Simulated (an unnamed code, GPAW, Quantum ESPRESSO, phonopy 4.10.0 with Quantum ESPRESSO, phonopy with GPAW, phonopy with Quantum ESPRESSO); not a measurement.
# Na3SBr (Pm-3m): what a setting does to phonons from forces

Wanted: convergence of finite-displacement phonons of Na3SBr (Pm-3m).

Program: Quantum ESPRESSO 7.5. Level of theory: DFT LDA, scalar-relativistic, plane waves, JTH PAW pseudopotentials (first level). Results are calculated unless marked as measured.

The structure was built from a prototype and need not be the compound's stable phase.

## Step 1: The starting structure

Symmetry: Pm-3m, No. 221, cubic system. Conventional cell: a = 5.434 Å, b = 5.434 Å, c = 5.434 Å, α = 90.00°, β = 90.00°, γ = 90.00°. Nearest to Br lie 12 Na at 3.84 Å. S has 6 Na at 2.72 Å nearest. Nearest to Na lie 2 S at 2.72 Å. Farther neighbours and most contacts between anions are not listed.

Coordinates:

```cif
data_structure
_symmetry_space_group_name_H-M 'P 1'
_symmetry_Int_Tables_number 1
_cell_length_a 5.4340
_cell_length_b 5.4340
_cell_length_c 5.4340
_cell_angle_alpha 90.000
_cell_angle_beta 90.000
_cell_angle_gamma 90.000
_cell_volume 160.46
loop_
_atom_site_label
_atom_site_type_symbol
_atom_site_fract_x
_atom_site_fract_y
_atom_site_fract_z
_atom_site_occupancy
Br1 Br 0.00000 0.00000 0.00000 1
S2 S 0.50000 0.50000 0.50000 1
Na3 Na 0.50000 0.50000 0.00000 1
Na4 Na 0.50000 0.00000 0.50000 1
Na5 Na 0.00000 0.50000 0.50000 1
```

## Step 2: A first look

A cheap run with smearing and empty bands tells whether the crystal has a gap, which sets the smearing width and the k meshes later on.

This step: DFT PBEsol, scalar-relativistic, plane waves, PAW; PAW set soft_1 (unnamed code).

Contents of input.yaml:

```yaml
crystal:
  lattice:
    - [5.434, 0.0, 0.0]
    - [0.0, 5.434, 0.0]
    - [0.0, 0.0, 5.434]
  atoms:
    - { symbol: Br, position: [0.0, 0.0, 0.0] }
    - { symbol: S, position: [0.5, 0.5, 0.5] }
    - { symbol: Na, position: [0.5, 0.5, 0.0] }
    - { symbol: Na, position: [0.5, 0.0, 0.5] }
    - { symbol: Na, position: [0.0, 0.5, 0.5] }
kpoints:
  mp_grid: { grid: [4, 4, 4] }
hamiltonian:
  xc: pbesol
  pseudopotentials: { kind: paw, paw: { folder: soft_1 }, xc_functional: pbe }
scf:
  occupations: { method: gaussian, width: 0.1 }
output:
  forces: true
  stress: true
  eigenvalues: true
```

The run is started by

```console
dft run input.yaml --threads 4 --pin off --max-ram 9216MiB --backend cpu --events-out ev --progress --plain --runs-dir out
```

Numbers of over 12 decimals in the logs are rounded to 6 here.

What it wrote:

```text
Engine: dft, aarch64-unknown-linux-gnu
Pseudopotentials: kind: paw
Pseudopotential: Br, paw, valence charge 7, recommended cutoff 420 eV (normal), soft_1/Br.paw
Pseudopotential: S, paw, valence charge 6, recommended cutoff 420 eV (normal), soft_1/S.paw
Pseudopotential: Na, paw, valence charge 9, recommended cutoff 420 eV (normal), soft_1/Na.paw
Functional definition: PBEsol
  exchange = pbesol_x
  correlation = pbesol_c
Crystal: 5 atoms, lattice volume = 160.457 Å³
Basis set: ecut = 420 eV, 3119 PW (Γ), exchange–correlation on 80×80×80 points (8 copies of the dense FFT grid, shifted against one another)
Bands: 25, of which v1, the nominal top of the filled ones, is band 20 counted from 1 (19 counted from 0)
Symmetry: 48 space group operations
Space group: Pm-3m (ITA 221), of the structure as read, at distance tolerance 5.4e-5 Å
k-points: 10 of 64
Non-local potential: Br, projectors of the file, l = 0: 2, l = 1: 2, l = 2: 2
[...]
Σ components = -8054.601119   (vs F -8054.601119, Δ=0.00e0)
--- Forces (eV/Å), atoms counted from 1 ---
  atom   1  Br    -0.00000000    -0.00000000    -0.00000000
  atom   2  S      0.00000000     0.00000000    -0.00000000
  atom   3  Na     0.00000000    -0.00000000    -0.00000000
  atom   4  Na     0.00000000    -0.00000000    -0.00000000
  atom   5  Na     0.00000000     0.00000000     0.00000000
  max |Σ_I F_I| component: 9.27e-29 eV/Å
--- Stress (GPa, compression-positive) ---
       -2.038923      -0.000000      -0.000000
        0.000000      -2.038923      -0.000000
        0.000000       0.000000      -2.038923
  P = ⅓ Tr σ = -2.0389 GPa (-20.389 kbar)
--- Band table (eV; the first three rows and the last of 10) ---
  k-point 0: bands = [... 16 lower, -0.7766, 0.2889, 0.2889, 0.2889, 2.5881, 5.3238, 5.3238, 8.1912]
  k-point 1: bands = [... 16 lower, -0.7120, -0.1108, 0.2205, 0.2205, 3.3584, 5.5896, 5.6365, 7.7261]
  k-point 2: bands = [... 16 lower, -0.6353, -0.4229, 0.1395, 0.1395, 4.7197, 4.8292, 6.3295, 6.9381]
  k-point 9: bands = [... 16 lower, -0.9010, -0.2899, -0.2899, -0.2899, 6.0767, 6.0767, 6.0767, 6.6021]
[key lines of the parts left out:]
SCF converged after 9 iterations
Free energy (F): -8054.601119 eV
Fermi energy:    1.440864 eV
```

Wall time 2.1 s (4 threads of Arm Neoverse N1, shared host); peak memory 0.4 GiB; 5.9 s of CPU time.

Numbers from this step:

```
pressure          : -2.039 GPa
gap on the k-mesh : 2.299 eV
volume per atom   : 32.09 Å³
```

A gap of 2.3 eV opens on this mesh, so the crystal is taken as an insulator; the start stands at -2.0 GPa.

## Step 3: The level's own cell, Quantum ESPRESSO LDA

A level has its own equilibrium cell, which is sought here; levels that aren't relaxed below take the first one's cell. Plane waves with JTH PAW potentials: the basis doesn't move with the atoms and converges with the cutoff.

This step: DFT LDA, scalar-relativistic, plane waves, JTH PAW pseudopotentials (Quantum ESPRESSO 7.5).

Contents of relax.py:

```python
import os
import numpy as np
from ase.io import read, write
from ase.calculators.espresso import Espresso, EspressoProfile
from ase.constraints import FixSymmetry
from ase.optimize import BFGS
from ase.filters import FrechetCellFilter

def calculator(label):
    return Espresso(profile=EspressoProfile(command='mpirun -n 4 pw.x -nk 4', pseudo_dir=os.path.abspath('pseudo')), directory=label,
                    pseudopotentials={'Br': 'Br.upf', 'S': 'S.upf', 'Na': 'Na.upf'}, kpts=(4, 4, 4),
                    input_data=dict(ecutwfc=68.0, ecutrho=340.0, occupations='smearing', smearing='gaussian', degauss=0.002, conv_thr=1e-10,
                                    mixing_beta=0.7, electron_maxstep=200, tprnfor=True, tstress=True, disk_io='none'))

atoms = read('POSCAR')
atoms.set_constraint(FixSymmetry(atoms, symprec=1e-3))
atoms.calc = calculator('relax')
opt = BFGS(FrechetCellFilter(atoms), trajectory='relax.traj')
if not opt.run(fmax=0.002, steps=80):
    raise RuntimeError('relaxation not converged')
print('cell', atoms.cell.cellpar().round(4), 'volume per atom', round(atoms.get_volume() / len(atoms), 4))
```

Contents of POSCAR:

```
Br S  Na
 1.0000000000000000
     5.4340000000000002    0.0000000000000000    0.0000000000000000
     0.0000000000000000    5.4340000000000002    0.0000000000000000
     0.0000000000000000    0.0000000000000000    5.4340000000000002
 Br  S   Na 
   1   1   3
Direct
  0.0000000000000000  0.0000000000000000  0.0000000000000000
  0.5000000000000000  0.5000000000000000  0.5000000000000000
  0.5000000000000000  0.5000000000000000  0.0000000000000000
  0.5000000000000000  0.0000000000000000  0.5000000000000000
  0.0000000000000000  0.5000000000000000  0.5000000000000000
```

The run is started by

```console
python relax.py
```

What it wrote:

```text
[clock times left out]
Step          Energy          fmax
BFGS:    0    -7961.910456        0.585057
BFGS:    1    -7961.924744        0.572719
BFGS:    2    -7962.163727        0.222450
BFGS:    3    -7962.193077        0.060790
BFGS:    4    -7962.196009        0.004555
BFGS:    5    -7962.195977        0.000073
cell [ 5.1073  5.1073  5.1073 90.     90.     90.    ] volume per atom 26.6444
```

Relaxation path:

```
step  energy less that of the first step (eV)  volume (Å³)
   1                                   0.0000       160.46
   2                                  -0.0143       159.65
   3                                  -0.2533       141.60
   4                                  -0.2826       131.21
   5                                  -0.2856       133.37
   6                                  -0.2855       133.22
```

| conventional cell, symmetrised | before | after | change |
| --- | --- | --- | --- |
| a (Å) | 5.434 | 5.107 | -6.0 % |
| b (Å) | 5.434 | 5.107 | -6.0 % |
| c (Å) | 5.434 | 5.107 | -6.0 % |
| volume (Å³/atom) | 32.09 | 26.64 | -17.0 % |

Final coordinates:

```cif
data_structure
_symmetry_space_group_name_H-M 'P 1'
_symmetry_Int_Tables_number 1
_cell_length_a 5.1073
_cell_length_b 5.1073
_cell_length_c 5.1073
_cell_angle_alpha 90.000
_cell_angle_beta 90.000
_cell_angle_gamma 90.000
_cell_volume 133.22
loop_
_atom_site_label
_atom_site_type_symbol
_atom_site_fract_x
_atom_site_fract_y
_atom_site_fract_z
_atom_site_occupancy
Br1 Br 0.00000 0.00000 0.00000 1
S2 S 0.50000 0.50000 0.50000 1
Na3 Na 0.50000 0.50000 0.00000 1
Na4 Na 0.50000 0.00000 0.50000 1
Na5 Na 0.00000 0.50000 0.50000 1
```

Numbers from this step:

| Quantity | Value |
| --- | --- |
| volume per atom | 26.64 Å³ |

The cutoff is raised for this step, since the stress converges more slowly than the forces and a low one would shrink the cell.

## Step 4: Forces on displaced atoms, Quantum ESPRESSO LDA (own cell)

At the zone centre all cells move alike, so single atoms of the unit cell are moved, by 0.02 Å along the few directions that symmetry leaves unlike. A plane-wave run of another program serves as the yardstick of the series.

Contents of forces.py:

```python
import os
import numpy as np
from ase.io import read, write
from ase.calculators.espresso import Espresso, EspressoProfile
from glob import glob

def calculator(label):
    return Espresso(profile=EspressoProfile(command='mpirun -n 4 pw.x -nk 4', pseudo_dir=os.path.abspath('pseudo')), directory=label,
                    pseudopotentials={'Br': 'Br.upf', 'S': 'S.upf', 'Na': 'Na.upf'}, kpts=(4, 4, 4),
                    input_data=dict(ecutwfc=50.0, ecutrho=250.0, occupations='smearing', smearing='gaussian', degauss=0.002, conv_thr=1e-10,
                                    mixing_beta=0.7, electron_maxstep=200, tprnfor=True, tstress=False, disk_io='none'))

forces = []
for name in sorted(glob('POSCAR-*')):
    atoms = read(name, format='vasp')
    atoms.calc = calculator(name.replace('POSCAR', 'disp'))
    forces.append(atoms.get_forces())
    print(name, 'energy', round(atoms.get_potential_energy(), 6), 'eV  largest force', round(float(abs(forces[-1]).max()), 5), 'eV/A', flush=True)
np.save('forces.npy', np.array(forces))
```

Contents of POSCAR:

```
Br S  Na
 1.0000000000000000
     5.1073088000000011    0.0000000000000000    0.0000000000000000
     0.0000000000000000    5.1073088000000011    0.0000000000000000
     0.0000000000000000    0.0000000000000000    5.1073088000000011
 Br  S   Na 
   1   1   3
Direct
  0.0000000000000000  0.0000000000000000  0.0000000000000000
  0.5000000000000000  0.5000000000000000  0.5000000000000000
  0.5000000000000000  0.5000000000000000  0.0000000000000000
  0.5000000000000000  0.0000000000000000  0.5000000000000000
  0.0000000000000000  0.5000000000000000  0.5000000000000000
```

Contents of displace.py:

```python
import phonopy
from phonopy.interface.calculator import read_crystal_structure, write_supercells_with_displacements

cell, info = read_crystal_structure('POSCAR', interface_mode='vasp')
ph = phonopy.Phonopy(cell, supercell_matrix=[1, 1, 1], primitive_matrix='P')
ph.generate_displacements(distance=0.02)
write_supercells_with_displacements('vasp', ph.supercell, ph.supercells_with_displacements)
ph.save('phonopy_disp.yaml')
print(len(ph.supercells_with_displacements), 'displaced supercells of', len(ph.supercell), 'atoms')
```

The run is started by

```console
python displace.py
python forces.py
```

What it wrote:

```text
POSCAR-001 energy -7962.044122 eV  largest force 0.01241 eV/A
POSCAR-002 energy -7962.042775 eV  largest force 0.13482 eV/A
POSCAR-003 energy -7962.043412 eV  largest force 0.10154 eV/A
```

The largest force components lie between 0.012 and 0.13 eV/Å. The forces are taken at 50 Ry, well under the cutoff of the relaxation, so they carry a larger basis error.

## Step 5: From forces to phonons, Quantum ESPRESSO LDA (own cell)

Forces over shifts give the constants, symmetry fills in the rest, and the drift of the forces is removed so that the acoustic modes vanish at Γ.

Contents of phonons.py:

```python
import numpy as np
import phonopy

ph = phonopy.load('phonopy_disp.yaml', produce_fc=False, is_nac=False)
f = np.load('forces.npy')
ph.forces = f - f.mean(axis=1, keepdims=True)
ph.produce_force_constants()
ph.symmetrize_force_constants()
ph.run_qpoints([[0, 0, 0]])
print('THz', np.round(ph.qpoints.frequencies[0], 3))
ph.set_irreps([0, 0, 0], degeneracy_tolerance=0.05)
ph.show_irreps()
```

The run is started by

```console
python phonons.py
```

What it wrote:

```text
THz [-1.842 -1.842 -1.842 -1.383 -1.383 -1.383  0.     0.     0.     3.338
  3.338  3.338 10.969 10.969 10.969]

-------------------------------
  Irreducible representations
-------------------------------
q-point: [0. 0. 0.]
Point group: m-3m
Point group at q-point: m-3m

Original rotation matrices:

     1         2         3         4         5         6
 --------  --------  --------  --------  --------  --------
  1  0  0  -1  0  0   0 -1  0   0  1  0  -1  0  0   1  0  0
  0  1  0   0 -1  0   1  0  0  -1  0  0   0 -1  0   0  1  0
  0  0  1   0  0 -1   0  0  1   0  0 -1   0  0  1   0  0 -1

     7         8         9        10        11        12
 --------  --------  --------  --------  --------  --------
  0  1  0   0 -1  0   1  0  0  -1  0  0   0 -1  0   0  1  0
 -1  0  0   1  0  0   0 -1  0   0  1  0  -1  0  0   1  0  0
  0  0  1   0  0 -1   0  0 -1   0  0  1   0  0 -1   0  0  1

    13        14        15        16        17        18
 --------  --------  --------  --------  --------  --------
 -1  0  0   1  0  0   0  1  0   0 -1  0   0  0  1   0  0 -1
  0  1  0   0 -1  0   1  0  0  -1  0  0   1  0  0  -1  0  0
  0  0 -1   0  0  1   0  0 -1   0  0  1   0  1  0   0 -1  0

    19        20        21        22        23        24
 --------  --------  --------  --------  --------  --------
  0  0  1   0  0 -1   0  0  1   0  0 -1   0  0  1   0  0 -1
  0 -1  0   0  1  0  -1  0  0   1  0  0   0  1  0   0 -1  0
  1  0  0  -1  0  0   0 -1  0   0  1  0  -1  0  0   1  0  0

    25        26        27        28        29        30
 --------  --------  --------  --------  --------  --------
  0  0 -1   0  0  1   0  0 -1   0  0  1   0  0 -1   0  0  1
  1  0  0  -1  0  0   0 -1  0   0  1  0  -1  0  0   1  0  0
  0 -1  0   0  1  0  -1  0  0   1  0  0   0  1  0   0 -1  0

    31        32        33        34        35        36
 --------  --------  --------  --------  --------  --------
  0  0 -1   0  0  1   0  1  0   0 -1  0   1  0  0  -1  0  0
[...]
37        38        39        40        41        42
 --------  --------  --------  --------  --------  --------
[...]
43        44        45        46        47        48
 --------  --------  --------  --------  --------  --------
[...]
Transformation matrix:

 1.000  0.000  0.000
 0.000  1.000  0.000
 0.000  0.000  1.000

Rotation matrices after transformation matrix:

     E         i        C4        S4       C4^2       sgh
 --------  --------  --------  --------  --------  --------
[...]
C4        S4       C4^2       sgh       C2        sgd
 --------  --------  --------  --------  --------  --------
[...]
C4^2       sgh       C2        sgd       C3        S6
 --------  --------  --------  --------  --------  --------
[...]
C2        sgd       C3        S6        C4        S4
 --------  --------  --------  --------  --------  --------
[...]
C3        S6        C2        sgd       C3        S6
 --------  --------  --------  --------  --------  --------
[...]
C4        S4        C3        S6        C4        S4
 --------  --------  --------  --------  --------  --------
[...]
0  1  0   0 -1  0   0  0  1   0  0 -1   0  0  1   0  0 -1
  1  0  0  -1  0  0   1  0  0  -1  0  0   0 -1  0   0  1  0

    C3        S6        C2        sgd       C3        S6
 --------  --------  --------  --------  --------  --------
  0 -1  0   0  1  0  -1  0  0   1  0  0   0 -1  0   0  1  0
  0  0  1   0  0 -1   0  0  1   0  0 -1   0  0 -1   0  0  1
 -1  0  0   1  0  0   0  1  0   0 -1  0   1  0  0  -1  0  0

    C2        sgd       C3        S6        C4        S4
 --------  --------  --------  --------  --------  --------
 -1  0  0   1  0  0   0  1  0   0 -1  0   1  0  0  -1  0  0
  0  0 -1   0  0  1   0  0 -1   0  0  1   0  0 -1   0  0  1
  0 -1  0   0  1  0  -1  0  0   1  0  0   0  1  0   0 -1  0

Character table:

  1 (  -1.842): T1u
    ( 3,   0.0) ( 3, 180.0) ( 1,   0.0) ( 1, 180.0) ( 1, 180.0) ( 1,   0.0)
    ( 1,   0.0) ( 1, 180.0) ( 1, 180.0) ( 1,   0.0) ( 1, 180.0) ( 1,   0.0)
    ( 1, 180.0) ( 1,   0.0) ( 1, 180.0) ( 1,   0.0) ( 0,   0.0) ( 0,   0.0)
    ( 1, 180.0) ( 1,   0.0) ( 0,   0.0) ( 0,   0.0) ( 1,   0.0) ( 1, 180.0)
    ( 0,   0.0) ( 0,   0.0) ( 1, 180.0) ( 1,   0.0) ( 0,   0.0) ( 0,   0.0)
    ( 1,   0.0) ( 1, 180.0) ( 0,   0.0) ( 0,   0.0) ( 1,   0.0) ( 1, 180.0)
    ( 0,   0.0) ( 0,   0.0) ( 1, 180.0) ( 1,   0.0) ( 0,   0.0) ( 0,   0.0)
    ( 1, 180.0) ( 1,   0.0) ( 0,   0.0) ( 0,   0.0) ( 1,   0.0) ( 1, 180.0)

  4 (  -1.383): T2u
    ( 3,   0.0) ( 3, 180.0) ( 1, 180.0) ( 1,   0.0) ( 1, 180.0) ( 1,   0.0)
    ( 1, 180.0) ( 1,   0.0) ( 1, 180.0) ( 1,   0.0) ( 1,   0.0) ( 1, 180.0)
    ( 1, 180.0) ( 1,   0.0) ( 1,   0.0) ( 1, 180.0) ( 0,   0.0) ( 0,   0.0)
    ( 1,   0.0) ( 1, 180.0) ( 0,   0.0) ( 0,   0.0) ( 1, 180.0) ( 1,   0.0)
    ( 0,   0.0) ( 0,   0.0) ( 1,   0.0) ( 1, 180.0) ( 0,   0.0) ( 0,   0.0)
    ( 1, 180.0) ( 1,   0.0) ( 0,   0.0) ( 0,   0.0) ( 1, 180.0) ( 1,   0.0)
    ( 0,   0.0) ( 0,   0.0) ( 1,   0.0) ( 1, 180.0) ( 0,   0.0) ( 0,   0.0)
    ( 1,   0.0) ( 1, 180.0) ( 0,   0.0) ( 0,   0.0) ( 1, 180.0) ( 1,   0.0)

  7 (  -0.000): T1u
[...]
10 (   3.338): T1u
[...]
13 (  10.969): T1u
    ( 3,   0.0) ( 3, 180.0) ( 1,   0.0) ( 1, 180.0) ( 1, 180.0) ( 1,   0.0)
    ( 1,   0.0) ( 1, 180.0) ( 1, 180.0) ( 1,   0.0) ( 1, 180.0) ( 1,   0.0)
    ( 1, 180.0) ( 1,   0.0) ( 1, 180.0) ( 1,   0.0) ( 0,   0.0) ( 0,   0.0)
    ( 1, 180.0) ( 1,   0.0) ( 0,   0.0) ( 0,   0.0) ( 1,   0.0) ( 1, 180.0)
    ( 0,   0.0) ( 0,   0.0) ( 1, 180.0) ( 1,   0.0) ( 0,   0.0) ( 0,   0.0)
    ( 1,   0.0) ( 1, 180.0) ( 0,   0.0) ( 0,   0.0) ( 1,   0.0) ( 1, 180.0)
    ( 0,   0.0) ( 0,   0.0) ( 1, 180.0) ( 1,   0.0) ( 0,   0.0) ( 0,   0.0)
    ( 1, 180.0) ( 1,   0.0) ( 0,   0.0) ( 0,   0.0) ( 1,   0.0) ( 1, 180.0)
```

Numbers from this step:

* highest optical zone-centre mode (no LO-TO term): 365.9 cm⁻¹
* lowest optical zone-centre mode: -61.45 cm⁻¹

No LO-TO term; unit eigenvectors of the mass-weighted matrix. The modes at Γ (shares of kinetic energy by element, %) (negative means imaginary):

| mode | frequency (cm⁻¹) | symmetry | Br % | S % | Na % |
| --- | --- | --- | --- | --- | --- |
| 1 | -61.5 | T1u | 43 | 0 | 57 |
| 2 | -61.5 | T1u | 43 | 0 | 57 |
| 3 | -61.5 | T1u | 43 | 0 | 57 |
| 4 | -46.1 | T2u | 0 | 0 | 100 |
| 5 | -46.1 | T2u | 0 | 0 | 100 |
| 6 | -46.1 | T2u | 0 | 0 | 100 |
| 7 | 0.0 | T1u | 44 | 18 | 38 |
| 8 | 0.0 | T1u | 44 | 18 | 38 |
| 9 | 0.0 | T1u | 44 | 18 | 38 |
| 10 | 111.3 | T1u | 13 | 43 | 44 |
| 11 | 111.3 | T1u | 13 | 43 | 44 |
| 12 | 111.3 | T1u | 13 | 43 | 44 |
| 13 | 365.9 | T1u | 0 | 39 | 61 |
| 14 | 365.9 | T1u | 0 | 39 | 61 |
| 15 | 365.9 | T1u | 0 | 39 | 61 |

Displacements in mode 3 (-61.5 cm⁻¹), the largest set to 1:
```
Br1  0.66 -0.01  0.09
S2  -0.09  0.00 -0.01
Na3 -1.00  0.01 -0.02
Na4 -1.00  0.00 -0.14
Na5 -0.17  0.01 -0.14
```

Displacements in mode 6 (-46.1 cm⁻¹), the largest set to 1:
```
Br1  0.00  0.00  0.00
S2   0.00  0.00  0.00
Na3 -0.27  0.07  0.00
Na4  0.27  0.00  1.00
Na5  0.00 -0.07 -1.00
```

The lowest optical mode at Γ is imaginary, 61i cm⁻¹.

## Step 6: Displaced cells, shift 0.02 Å

A small shift can drown in the noise of the forces and a large one picks up anharmonic terms, so the shift is scanned. Plane waves don't move with the atoms and converge with the cutoff; the PAW setups add fixed atomic parts.

This step: DFT LDA, scalar-relativistic, plane waves, GPAW PAW setups (GPAW 26.7.0).

Contents of forces.py:

```python
import os
import numpy as np
from ase.io import read, write
from gpaw import GPAW, PW, FermiDirac
from glob import glob
from ase.parallel import parprint, world

def calculator(label):
    return GPAW(mode=PW(650), xc='LDA', kpts={'size': (6, 6, 6), 'gamma': True}, occupations=FermiDirac(0.01),
                convergence={'forces': 1e-4, 'density': 1e-7}, maxiter=200, txt=label + '.txt')

forces = []
for name in sorted(glob('POSCAR-*')):
    atoms = read(name, format='vasp')
    atoms.calc = calculator(name.replace('POSCAR', 'disp'))
    forces.append(atoms.get_forces())
    parprint(name, 'energy', round(atoms.get_potential_energy(), 6), 'eV  largest force', round(float(abs(forces[-1]).max()), 5), 'eV/A', flush=True)
if world.rank == 0:
    np.save('forces.npy', np.array(forces))
```

POSCAR is that of step 4.

displace.py is that of step 4.

The run is started by

```console
python displace.py
mpirun -n 4 gpaw python forces.py
```

What it wrote:

```text
POSCAR-001 energy -16.991334 eV  largest force 0.01236 eV/A
POSCAR-002 energy -16.990004 eV  largest force 0.13294 eV/A
POSCAR-003 energy -16.990634 eV  largest force 0.09992 eV/A
```

The largest force components lie between 0.012 and 0.13 eV/Å.

(Part 1 of 3 ends here.)

[Host names and launcher messages were left out of these logs when they were recorded.]

[Logs are printed without paths, hosts, clocks, repeated set-up lines and the standing remarks that a program may print on its own settings, such as how far it seeks lower states.]

[Hosts, paths, dates, database ids (printed as entryN), source tags and the programs' standing remarks are cut or masked in the printed files.]
